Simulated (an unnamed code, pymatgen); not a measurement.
# An unknown phase: cell and symmetry from its lines

Radiation: neutrons of λ = 2.52 Å (absorption by B left out). One phase. It contains Nb, As, Ti and B.

The pattern is calculated, not measured: kinematic powder neutron diffraction, constant wavelength, bound coherent scattering lengths of natural elements, Lorentz factor 1/(sin² θ cos θ), nuclear scattering alone (pymatgen; no thermal factor). In this Laue class inequivalent planes fall at the same angle; a line is named by one strong member, which may differ between radiations. Listed are lines of intensity 0.5 or more between 5° and 120°.

2θ in degrees (relative intensity): 24.349 (68), 49.893 (21), 52.007 (61), 54.133 (37), 62.140 (100), 67.767 (37), 78.493 (7.1), 81.884 (16), 90.405 (68), 97.104 (59), 102.276 (46), 111.275 (41), 115.033 (22), 118.650 (55)

**Task.** Index the lines, give the cell and say what the absences tell of the space group.

The lines index on hexagonal axes, where 1/d² = 4(h² + hk + k²)/(3a²) + l²/c². Least squares over the listed lines gives 4/(3a²) = 0.117963 and 1/c² = 0.003113 Å⁻².

```
 2θ (°)  1/d² obs     hkl  1/d² calc
 24.349   0.02801     003    0.02801
 49.893   0.11205     006    0.11205
 52.007   0.12107     101    0.12108
 54.133   0.13042     012    0.13041
 62.140   0.16776     104    0.16776
 67.767   0.19578     015    0.19578
 78.493   0.25211     009    0.25211
 81.884   0.27048     107    0.27048
 90.405   0.31717     018    0.31717
 97.104   0.35389     110    0.35389
102.276   0.38190     113    0.38190
111.275   0.42922  1 0 10    0.42922
115.033   0.44820  0 0 12    0.44820
118.650   0.46594     116    0.46594
```

Cell: a = 3.3620 Å, c = 17.9243 Å; volume 175.5 Å³.

All indices obey -h+k+l=3n, so the lattice is rhombohedrally centred (R). The space group sets no further condition on zones or rows. Absences alone leave R3, R-3, R32, R3m and R-3m; intensities must choose among them.

The lines alone don't give the cell's content. In the model, 3 formula units of TiNbBAs fill the cell, 14.6 Å³ a site, density 6.43 g/cm³.

The structure behind the pattern is TiNbBAs in R3m (no. 160):

```
site  atom    x    y       z
  3a    Nb    0    0  0.2671
  3a    As  1/3  2/3  0.1671
  3a    Ti  2/3  1/3  0.0692
  3a     B    0    0  0.0027
```

A made-up structure: cell and coordinates come from a r2SCAN relaxation of a made-up starting structure.

Measured cost of the runs behind these results (TiNbBAs), all on 4 threads of Arm Neoverse V2, shared host:

| program | run | level | atoms | k-mesh | cutoff | wall time |
| --- | --- | --- | --- | --- | --- | --- |
| pymatgen | neutron powder pattern | – | – | – | – | 1.2 s |
| unnamed code | cell relaxation | r2SCAN | 4 | 9×9×9 | 500 eV | 60 s |

[Logs are printed without paths, hosts, clocks, repeated set-up lines and the standing remarks that a program may print on its own settings, such as how far it seeks lower states.]

[A formula made up here can match a known compound.]
